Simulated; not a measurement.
# Ti2NCl2 MXene monolayer in a perpendicular field

Aim: how the Ti2NCl2 MXene monolayer screens a field along its normal, and what the field does to its bands. A positive field points along +c.

Calculated with an electronic-structure code; plane-wave DFT, PBE-D3(BJ), built-in PAW (set soft_1); PAW set soft_1.

### 1. The structure

The cell holds 5 atoms: 2 Cl, 2 Ti and 1 N. Its edges and angles: a = 3.029 Å, b = 3.029 Å, c = 42.751 Å, α = 90.0°, β = 90.0°, γ = 120.0°. Vacuum lies along c.

### 2. Relaxing the slab

The starting cell is a guess, so the in-plane lattice and the atoms are relaxed first, with the slab cut off from its images along the normal.

Contents of input.yaml:

```yaml
crystal:
  lattice:
    - [3.02874, 0.0, 0.0]
    - [-1.51437, 2.6229657815, 0.0]
    - [0.0, 0.0, 42.7506662338]
  atoms:
    - { symbol: Cl, position: [0.3333333333, 0.6666666667, 0.4315722216] }
    - { symbol: Ti, position: [0.6666666667, 0.3333333333, 0.4720458132], spin: 1.0 }
    - { symbol: "N", position: [0.0, 0.0, 0.5] }
    - { symbol: Ti, position: [0.3333333333, 0.6666666667, 0.5279541868], spin: 1.0 }
    - { symbol: Cl, position: [0.6666666667, 0.3333333333, 0.5684277784] }
  periodic: [true, true, false]
magnetization:
  spin_polarized: true
kpoints:
  mp_grid: { grid: [12, 12, 1] }
hamiltonian:
  xc: pbe
  dispersion: d3bj
  pseudopotentials: { kind: paw, paw: { folder: soft_1 } }
scf:
  occupations: { method: fermi_dirac, width: 0.05 }
  convergence: { dr2_threshold: 1.0e-09 }
relax:
  f_tol: 0.004
  max_steps: 90
  cell: {}
output:
  write_potential: true
  write_density: true
  volumetric_format: npy
```

Launch:

```bash
$ dft run input.yaml --threads 2 --pin off --max-ram 3072MiB --backend cpu --events-out ev --progress --plain --runs-dir out
```

Numbers of over 12 decimals in the logs are rounded to 6 here.

Output:

```text
Warning: relax.cell: scf.convergence.dr2_threshold = 1e-9 eV is looser than the 1.9901002862e-10 eV advised for a relaxation that steers and ends on the stress (1e-10 eV for each atom of the cell: 5, times the square of relax.cell.stress_2d_tol = 0.05 N/m over 15.9 Å (the atoms' height at the walk's start and 5 Å past either face), 3.154e-2 GPa, over a crystal's default 0.05). What an SCF threshold leaves in a stress goes as its square root, and in the free energy as the threshold itself, and one threshold admits the most on a small cell: [figures from the program's tests cut] Set scf.convergence.dr2_threshold to 1.9901002862e-10 eV or tighter. [rest of the remark cut]
Engine: dft, aarch64-unknown-linux-gnu
Pseudopotentials: kind: paw
Pseudopotential: Cl, paw, valence charge 7, recommended cutoff 420 eV (normal), soft_1/Cl.paw
Pseudopotential: Ti, paw, valence charge 12, recommended cutoff 420 eV (normal), soft_1/Ti.paw
Pseudopotential: N, paw, valence charge 5, recommended cutoff 420 eV (normal), soft_1/N.paw
Functional definition: PBE
  parameter kappa = 0.804
  parameter beta = 0.066725
  exchange = pbe_x(kappa = kappa, mu = beta*pi^2/3)
  correlation = pbe_c(beta = beta)
Crystal: 5 atoms, lattice volume = 339.623 Å³
Basis set: ecut = 420 eV, 6539 PW (Γ), exchange–correlation on 48×48×576 points (8 copies of the dense FFT grid, shifted against one another)
Bands: 28, of which v1, the nominal top of the filled ones, is band 22 counted from 1 (21 counted from 0)
Symmetry: 12 space group operations
Space group: P-3m1 (ITA 164), of the structure as read, at distance tolerance 7.0e-5 Å
Magnetic group: BNS 164.85 (UNI 1315), of the structure as read, at distance tolerance 7.0e-5 Å
k-points: 19 of 144
Non-local potential: Cl, projectors of the file, l = 0: 2, l = 1: 2, l = 2: 1
Non-local potential: Ti, projectors of the file, l = 0: 3, l = 1: 2, l = 2: 3, l = 3: 1
Non-local potential: N, projectors of the file, l = 0: 2, l = 1: 2, l = 2: 1
PAW form: soft (Blöchl's): semilocal exchange-correlation on the pseudo side does not see the compensation charge
PAW one-centre angular grid: Cl, 110 points (default); XC on 64 Gauss nodes
PAW one-centre angular grid: Ti, 590 points (default); XC on 64 Gauss nodes
PAW one-centre angular grid: N, 110 points (default); XC on 64 Gauss nodes
Initial density: superposition of atomic densities (neutral atoms: chi_scale 0, normalization atom)
Starting moments: Σ|m| = 2 μB on 2 of 5 sites
Initial wavefunctions: pseudopotential atomic-orbital guess
Functional: x = pbe(κ = 0.804, μ = 0.219515), c = pbe(β = 0.066725)
SCF iter   1: F=—  HF=-7555.310175 eV  |F-HF|=—  |Δ(HF+E_count)|=         —  Δρ=2.99e-2 (↑2.99e-2 ↓2.37e-2)  dr2=1.74e1  dr2_m=2.80e-1  M=0.967 μB ∫|m|=1.095 μB  β_m=0.30  ethr=3.10e-3  ⟨swp⟩=16.0  Hψ=8341  notcnv=0
Mixer restart at iter 1: flushing history
preconditioner: auto → LDOS  [metal: Δε(μ)=0.026 eV  Ē_g=10.169 eV  σ=0.050 eV  W_gap=0.13  n_scr=26 (ndim 8)  ℏωp=10.5 eV  f_vac=0.776  D(μ)=1.99/eV (n_scr^D=14)]
spin=Collinear: LDOS preconditioning applied to the charge; magnetization (m = ρ↑ − ρ↓) channel mixes plain (no charge-response kernel on spin).
SCF iter   2: F=—  HF=-7553.077389 eV  |F-HF|=—  |Δ(HF+E_count)|=    2.23e0  Δρ=2.11e-2 (↑2.11e-2 ↓1.61e-2)  dr2=7.34e0  dr2_m=1.78e-1  M=0.837 μB ∫|m|=0.957 μB  β_m=0.55  ethr=3.10e-3  ⟨swp⟩=3.5  Hψ=2358  notcnv=0  defer=23
SCF iter   3: F=—  HF=-7551.485939 eV  |F-HF|=—  |Δ(HF+E_count)|=    1.59e0  Δρ=4.91e-3 (↑4.64e-3 ↓4.91e-3)  dr2=5.15e-2  dr2_m=5.12e-2  M=0.398 μB ∫|m|=0.539 μB  β_m=0.56  ethr=3.10e-3  ⟨swp⟩=4.3  Hψ=2873  notcnv=0  defer=20
SCF iter   4: F=—  HF=-7551.623862 eV  |F-HF|=—  |Δ(HF+E_count)|=         —  Δρ=4.79e-3 (↑4.79e-3 ↓4.38e-3)  dr2=7.31e-3  dr2_m=6.27e-2  M=0.105 μB ∫|m|=0.189 μB  β_m=0.56  ethr=1.20e-4  ⟨swp⟩=4.3  Hψ=2939  notcnv=0  defer=12
SCF iter   5: F=—  HF=-7551.623759 eV  |F-HF|=—  |Δ(HF+E_count)|=   1.03e-4  Δρ=2.54e-3 (↑2.54e-3 ↓2.05e-3)  dr2=3.92e-3  dr2_m=1.56e-2  M=0.063 μB ∫|m|=0.115 μB  β_m=0.78  ethr=1.70e-5  ⟨swp⟩=3.4  Hψ=2456  notcnv=0  defer=12
SCF iter   6: F=—  HF=-7551.626183 eV  |F-HF|=—  |Δ(HF+E_count)|=   2.42e-3  Δρ=5.78e-4 (↑2.14e-4 ↓5.78e-4)  dr2=2.33e-3  dr2_m=1.87e-4  M=0.010 μB ∫|m|=0.021 μB  β_m=0.71  ethr=9.12e-6  ⟨swp⟩=3.1  Hψ=2499  notcnv=0  defer=12
SCF iter   7: F=—  HF=-7551.625704 eV  |F-HF|=—  |Δ(HF+E_count)|=   4.79e-4  Δρ=1.68e-4 (↑1.19e-4 ↓1.68e-4)  dr2=4.95e-5  dr2_m=5.91e-5  M=0.005 μB ∫|m|=0.011 μB  β_m=0.80  ethr=5.41e-6  ⟨swp⟩=3.1  Hψ=1998  notcnv=0  defer=12
SCF iter   8: F=—  HF=-7551.625778 eV  |F-HF|=—  |Δ(HF+E_count)|=   7.38e-5  Δρ=4.56e-5 (↑4.56e-5 ↓2.48e-5)  dr2=5.88e-6  dr2_m=2.75e-6  M=0.001 μB ∫|m|=0.002 μB  β_m=0.86  ethr=1.15e-7  ⟨swp⟩=3.4  Hψ=2439  notcnv=0  defer=12
SCF iter   9: F=—  HF=-7551.625781 eV  |F-HF|=—  |Δ(HF+E_count)|=   3.92e-6  Δρ=1.78e-5 (↑1.21e-5 ↓1.78e-5)  dr2=3.18e-6  dr2_m=1.32e-7  M=-0.000 μB ∫|m|=0.000 μB  β_m=0.70  ethr=1.37e-8  ⟨swp⟩=3.4  Hψ=2419  notcnv=0  defer=12
SCF iter  10: F=—  HF=-7551.625781 eV  |F-HF|=—  |Δ(HF+E_count)|=   1.68e-7  Δρ=5.36e-6 (↑3.01e-6 ↓5.36e-6)  dr2=2.43e-7  dr2_m=2.06e-8  M=-0.000 μB ∫|m|=0.000 μB  β_m=0.66  ethr=7.39e-9  ⟨swp⟩=2.8  Hψ=1795  notcnv=0  defer=12
SCF iter  11: F=—  HF=-7551.625782 eV  |F-HF|=—  |Δ(HF+E_count)|=   2.96e-7  Δρ=1.13e-6 (↑1.13e-6 ↓1.03e-6)  dr2=2.29e-9  dr2_m=2.20e-9  M=-0.000 μB ∫|m|=0.000 μB  β_m=0.81  ethr=5.66e-10  ⟨swp⟩=3.5  Hψ=2372  notcnv=0  defer=12
SCF iter  12: F=—  HF=-7551.625782 eV  |F-HF|=—  |Δ(HF+E_count)|=   1.21e-7  Δρ=2.81e-7 (↑1.38e-7 ↓2.81e-7)  dr2=3.38e-10  dr2_m=4.95e-11  M=-0.000 μB ∫|m|=0.000 μB  β_m=0.75  ethr=5.32e-12  ⟨swp⟩=3.9  Hψ=2707  notcnv=0  defer=12
SCF iter  13: F=-7551.625782 eV  HF=-7551.625782 eV  |F-HF|=1.44e-9  |Δ(HF+E_count)|=   1.57e-9  Δρ=6.29e-8 (↑6.29e-8 ↓5.60e-8)  dr2=2.03e-11  dr2_m=4.70e-12  M=-0.000 μB ∫|m|=0.000 μB  ethr=1.00e-12  ⟨swp⟩=8.4  Hψ=8093  notcnv=0
WARN: the starting moments were not kept: the SCF closed with an absolute magnetisation of 3.3e-6 μB, where they sum to 2 μB in size (2 sites). That is at most 0.1 of that sum. Measured as dr2_m measures the in/out step, that magnetisation stands 1.4e-12 eV from none, at or under the dr2_threshold of 1.0e-9 eV: it is no larger than a step whose dr2_m would equal this threshold. The system may hold no moment; this SCF [...]
SCF 1 converged in 13 iterations: F = -7551.625782 eV  dr2 = 2.03e-11
[...]
relax step   7: F+E_penalty+E_count = -7552.17104233 eV  Δ(F+E_penalty+E_count) = -9.362e-3 eV  max|allowed force component| = 1.830e-3 eV/Å  Δτ_max = 0.0000 Å  P = +0.159 N/m  Ω = 378.763 Å³  fix = [c, alpha, beta]  reactions: c +0.000 N/m  stress off target by 1.59e-1 N/m on what of the cell is left free  SCF on the basis re-selected at this cell (its energy is not comparable with the rows above)  (7 SCF iters)
[...]
relax step   8: F+E_penalty+E_count = -7552.17103782 eV  Δ(F+E_penalty+E_count) = +4.503e-6 eV  max|allowed force component| = 1.001e-3 eV/Å  Δτ_max = 0.0010 Å  P = +0.026 N/m  Ω = 379.185 Å³  energy of the carried Pulay correction = -6.082e-5 eV  fix = [c, alpha, beta]  reactions: c +0.000 N/m  (7 SCF iters, accepted)
iter 1 solved again at ethr=2.33e-7 eV; its pass at ethr=3.10e-3 eV (dr2=1.00e-4 eV) is discarded
SCF iter   1: F=—  HF=-7552.171024 eV  |F-HF|=—  |Δ(HF+E_count)|=         —  Δρ=3.26e-6 (↑3.26e-6 ↓3.25e-6)  dr2=7.94e-9  dr2_m=7.30e-11  M=-0.000 μB ∫|m|=0.000 μB  β_m=0.65  ethr=2.33e-7  ⟨swp⟩=7.1  Hψ=13998  notcnv=0
eigensolver tolerance schedule: the retry pair's looser diagonalisation over-reported the residual by 12638.35 of it (diagonalisation noise at 19.42 of the residual, at the tolerance the schedule requests for it); recorded, not acted on — ethr = c·dr2/N_el stays at c = 1.0e-1
preconditioner: auto → LDOS  [metal: Δε(μ)=0.026 eV  Ē_g=9.040 eV  σ=0.050 eV  W_gap=0.13  n_scr=22 (ndim 8)  ℏωp=9.9 eV  f_vac=0.791  D(μ)=2.23/eV (n_scr^D=14)]
spin=Collinear: LDOS preconditioning applied to the charge; magnetization (m = ρ↑ − ρ↓) channel mixes plain (no charge-response kernel on spin).
SCF iter   2: F=—  HF=-7552.171082 eV  |F-HF|=—  |Δ(HF+E_count)|=   5.85e-5  Δρ=1.31e-6 (↑1.31e-6 ↓1.28e-6)  dr2=1.22e-8  dr2_m=2.50e-11  M=-0.000 μB ∫|m|=0.000 μB  β_m=0.30  ethr=1.85e-11  ⟨swp⟩=5.8  Hψ=4196  notcnv=0
SCF iter   3: F=—  HF=-7552.171075 eV  |F-HF|=—  |Δ(HF+E_count)|=   7.06e-6  Δρ=1.45e-6 (↑1.45e-6 ↓1.43e-6)  dr2=4.85e-9  dr2_m=2.77e-11  M=-0.000 μB ∫|m|=0.000 μB  β_m=0.65  ethr=1.85e-11  ⟨swp⟩=2.0  Hψ=1414  notcnv=0
SCF iter   4: F=—  HF=-7552.171100 eV  |F-HF|=—  |Δ(HF+E_count)|=   2.46e-5  Δρ=5.40e-7 (↑5.40e-7 ↓5.23e-7)  dr2=4.49e-9  dr2_m=2.91e-12  M=-0.000 μB ∫|m|=0.000 μB  β_m=0.54  ethr=1.13e-11  ⟨swp⟩=4.6  Hψ=2874  notcnv=0
SCF iter   5: F=—  HF=-7552.171103 eV  |F-HF|=—  |Δ(HF+E_count)|=   2.62e-6  Δρ=3.02e-7 (↑3.02e-7 ↓2.99e-7)  dr2=1.88e-9  dr2_m=1.31e-12  M=-0.000 μB ∫|m|=0.000 μB  β_m=0.77  ethr=1.04e-11  ⟨swp⟩=2.2  Hψ=1459  notcnv=0
SCF iter   6: F=-7552.171103 eV  HF=-7552.171103 eV  |F-HF|=3.04e-9  |Δ(HF+E_count)|=   3.71e-7  Δρ=4.43e-8 (↑3.74e-8 ↓4.43e-8)  dr2=3.39e-11  dr2_m=3.92e-13  M=-0.000 μB ∫|m|=0.000 μB  ethr=2.33e-12  ⟨swp⟩=11.4  Hψ=8932  notcnv=0
the starting moments were not kept: the SCF closed with an absolute magnetisation of 1.7e-6 μB, where they sum to 2 μB in size (2 sites). That is at most 0.1 of that sum. Measured as dr2_m measures the in/out step, that magnetisation stands 5.5e-13 eV from none, at or under the dr2_threshold of 1.0e-9 eV: it is no larger than a step whose dr2_m would equal this threshold.
SCF 9 converged in 6 iterations: F = -7552.171103 eV  dr2 = 3.39e-11
relax step   9: F+E_penalty+E_count = -7552.17110299 eV  Δ(F+E_penalty+E_count) = -6.517e-5 eV  max|allowed force component| = 9.951e-4 eV/Å  Δτ_max = 0.0000 Å  P = +0.026 N/m  Ω = 379.185 Å³  fix = [c, alpha, beta]  reactions: c +0.000 N/m  stress off target by 2.62e-2 N/m on what of the cell is left free  SCF on the basis re-selected at this cell (its energy is not comparable with the rows above)  (6 SCF iters)
basis re-selected at this cell: Δ(F+E_penalty+E_count) = -6.517e-5 eV, ΔP = +0.000 N/m vs the last step (what re-selecting the basis moved, of the pressure what is left beyond the Pulay correction that the steps carried, after the strain that the cell walked since its last selection, with what the two solves' SCF thresholds leave and, on support functions, any second-order correction that the steps lacked; it is no m [...]
WARN: The input density's exchange-correlation potential varies sharply where the density is thin. Do not read a vacuum level from v_tot or v_xc, or from such a field of the output density. On a cell that repeats whose density bears no net charge and no dipole along the vacuum's axis use v_es (v_loc + v_h of the components); under efield.dipole_correction with no amplitude use v_es + v_field, which holds any external [...]
SCF converged after 6 iterations
Magnetization: -0.0000 μB (21.5000 up, 21.5000 down)
Absolute magnetization: 0.0000 μB (∫|ρ↑−ρ↓|, with the PAW one-centre terms)
Spin contamination: 0.0000 ħ² per cell (⟨S²⟩ above its minimum at these occupations)
Per-site moments (μB) at R_I (Å): [(-1.7602942605926716e-8, 1.029952), (-4.5289184828559374e-7, 0.869866), (2.2392791176737576e-7, 0.869866), (-4.5289184821907814e-7, 0.869866), (-1.7602942667091148e-8, 1.029952)]
Free energy (F): -7552.171103 eV
Harris-Foulkes:  -7552.171103 eV  (|F-HF|=3.04e-9)
Internal energy: -7552.154044 eV  (E = F + TS)
E sigma→0 (E₀):  -7552.162573 eV
Entropy (-TS):   -0.017059 eV (-3.412 meV/atom)
Fermi energy:    -4.264838 eV
--- Per-component energies (eV) ---
  E_band       = -1019.590395
  E_kinetic    = 1001.132761
  E_local      = -165398.118501  (includes V_loc(G=0)·N_el)
  E_nonlocal   = 219.128859
  E_hartree    = 82067.143757
  E_xc         = -510.076060
  E_vxc        = -604.032093  (∫ρ·V_xc dr)
  E_paw        = -3529.987353  (= ΣΔE_a)
  E_vpaw       = -371.990928  (= ΣTr[D̂ρ^β])
  E_aug_tail   = 0.000875  (compensation charges beyond the density's cutoff)
  E_ewald      = 78600.212289
  E_disp       = -1.590671  (pairwise vdW)
  E_smearing   = -0.017059  (= −TS)
  E_closure    = 0.000000  (closes the sum)
  Σ components = -7552.171103   (vs F -7552.171103, Δ=0.00e0)
--- Forces (eV/Å), atoms counted from 1 ---
  atom   1  Cl     0.00000000     0.00000000     0.00025573
  atom   2  Ti    -0.00000000    -0.00000000    -0.00099513
  atom   3  N      0.00000000     0.00000000     0.00000000
  atom   4  Ti    -0.00000000     0.00000000     0.00099513
  atom   5  Cl    -0.00000000    -0.00000000    -0.00025573
  max |Σ_I F_I| component: 7.75e-17 eV/Å
--- 2D stress c σ (N/m, compression-positive) ---
        0.026243      -0.000000      -0.000000
       -0.000000       0.026243      -0.000000
       -0.000000      -0.000000       0.000000
  P = ½ c Tr σ = 0.0262 N/m
--- Band table (eV; the first three rows and the last of 38) ---
  k-point 0 ↑: bands = [... 18 lower, -7.1974, -7.1974, -5.0205, -5.0205, -3.8642, -3.0571, -2.8981, -2.8981, ... 2 higher]
  k-point 1 ↑: bands = [... 18 lower, -7.6366, -7.3399, -5.1017, -4.8829, -3.8621, -3.2063, -2.8812, -2.7512, ... 2 higher]
  k-point 2 ↑: bands = [... 18 lower, -7.9761, -7.6421, -5.4077, -4.5558, -3.8573, -3.2840, -2.8388, -2.7170, ... 2 higher]
  k-point 18 ↓: bands = [... 18 lower, -9.5376, -8.8224, -4.3273, -4.3273, -4.2819, -2.4520, -2.4520, -2.4110, ... 2 higher]
  the weakly bound empty levels are not read free of the cell's end (no_gap_told)
--- Relaxed structure (7 steps of the walk, 7 accepted, 2 SCFs on fresh bases) ---
  F+E_penalty+E_count = -7552.17110299 eV   max|allowed force component| = 9.951e-4 eV/Å   (the final SCF, on the basis selected at the relaxed cell)
  cell:  # Å, volume = 379.1855 Å³
    - [3.200288, 0, 0]
    - [-1.600144, 2.771531, 0]
    - [0, 0, 42.7506662338]
  atoms:
    - { symbol: Cl, position: [0.333333, 0.666667, 0.436943] }
    - { symbol: Ti, position: [0.666667, 0.333333, 0.476226] }
    - { symbol: N, position: [0, 0, 0.5] }
    - { symbol: Ti, position: [0.333333, 0.666667, 0.523774] }
    - { symbol: Cl, position: [0.666667, 0.333333, 0.563057] }
```

Wall time 3.8 min (2 threads of Arm Neoverse N1, shared host); peak memory 0.8 GiB; 7.5 min of CPU time.

Relaxation path:

```
step  energy less that of the first step (eV)  largest force component (eV/Å)  volume (Å³)
   1                                   0.0000                          1.7123       339.62
   2                                  -0.5017                          0.3137       367.32
   3                                  -0.5310                          0.2806       379.57
   4                                  -0.5357                          0.0318       378.81
   5                                  -0.5359                          0.0067       378.75
   6                                  -0.5359                          0.0002       378.76
  7*                                  -0.5453                          0.0018       378.76
   8                                  -0.5453                          0.0010       379.19
  9*                                  -0.5453                          0.0010       379.19
```

Relaxation steps marked * repeat the geometry before them on a plane-wave basis chosen anew for their cell, so energy and pressure can jump there.

The run keeps the 12 symmetry operations that it works with, so distortions that break them were not tested.

```
cell as run  before  after  change
      a (Å)   3.029  3.200  +5.7 %
      b (Å)   3.029  3.200  +5.7 %
```

The atoms that moved most (Å, along periodic axes as changes of fractional coordinates times the final cell, across vacuum about the mean position):

```
atom     dx     dy      dz  length
 Cl1  0.000  0.000   0.230   0.230
 Cl5  0.000  0.000  -0.230   0.230
 Ti2  0.000  0.000   0.179   0.179
 Ti4  0.000  0.000  -0.179   0.179
```

Final coordinates:

```cif
data_structure
_symmetry_space_group_name_H-M 'P 1'
_symmetry_Int_Tables_number 1
_cell_length_a 3.2003
_cell_length_b 3.2003
_cell_length_c 42.7507
_cell_angle_alpha 90.000
_cell_angle_beta 90.000
_cell_angle_gamma 120.000
_cell_volume 379.19
loop_
_atom_site_label
_atom_site_type_symbol
_atom_site_fract_x
_atom_site_fract_y
_atom_site_fract_z
_atom_site_occupancy
Cl1 Cl 0.33333 0.66667 0.43694 1
Ti2 Ti 0.66667 0.33333 0.47623 1
N3 N 0.00000 0.00000 0.50000 1
Ti4 Ti 0.33333 0.66667 0.52377 1
Cl5 Cl 0.66667 0.33333 0.56306 1
```

This step gave:

```yaml
energy_at_zero_smearing: -7552.1626 eV
```

The lattice constant a goes from 3.029 to 3.200 Å.

(Continued in part 2 of 2.)

[Logs are printed without paths, hosts, clocks, repeated set-up lines and the standing remarks that a program may print on its own settings, such as how far it seeks lower states.]

[Hosts, paths, dates, database ids (printed as entryN), source tags and the programs' standing remarks are cut or masked in the printed files.]

[Maps of the electrostatic potential energy from the program leave out the sawtooth potential of an applied field or a dipole correction, so their vacuum need not be flat; planar profiles and work functions include it.]
